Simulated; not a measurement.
Entries from a set of simulations; values are calculated unless marked as measured.

**5-layer antimonene (AA') in a perpendicular field**

The cell holds 10 atoms: 10 Sb. Cell: a = 4.066 Å, b = 4.066 Å, c = 42.315 Å, α = 90.0°, β = 90.0°, γ = 120.0°. Regions: layer 1: antimonene, 2 atoms (2 Sb); layer 2: antimonene, 2 atoms (2 Sb); layer 3: antimonene, 2 atoms (2 Sb); layer 4: antimonene, 2 atoms (2 Sb); layer 5: antimonene, 2 atoms (2 Sb). Vacuum lies along c.

```
method                                     : plane-wave DFT, PBE-D3(BJ), built-in PAW (and 1 further level or step)
program                                    : unnamed code
settings of one run                        : cutoff 420 eV, 12×12×1 k-mesh, smearing width 0.02585 eV, 5 layers, stack 5-layer antimonene (AA'), PAW set soft 2
cost                                       : 6 runs, 14 min in all on 4 threads of Arm Neoverse V2, shared host (the runs of this entry)
notes                                      : The program’s warnings: xc potential rough in thin density. Semilocal functionals give gaps that are too small, and excitons are not included. Spin-orbit coupling is left out, which matters for the bands of elements this heavy.
gap without field                          : 0.386 eV
ionisation energy, upper face              : 4.41 eV
electron affinity, upper face              : 4.02 eV
equivalent conductor thickness, atoms held : 23.8 Å
```

The induced dipole equals that of a perfect conductor 23.82 Å thick, while the outer atoms lie 24.32 Å apart; an out-of-plane ε follows only once a thickness t is chosen, by 1 − 1/ε = 23.82 Å / t. The gap goes from 0.39 eV to 0.13 eV at 0.3 V/Å.

[Logs are printed without paths, hosts, clocks, repeated set-up lines and the standing remarks that a program may print on its own settings, such as how far it seeks lower states.]

[Hosts, paths, dates, database ids (printed as entryN), source tags and the programs' standing remarks are cut or masked in the printed files.]

[Maps of the electrostatic potential energy from the program leave out the sawtooth potential of an applied field or a dipole correction, so their vacuum need not be flat; planar profiles and work functions include it.]
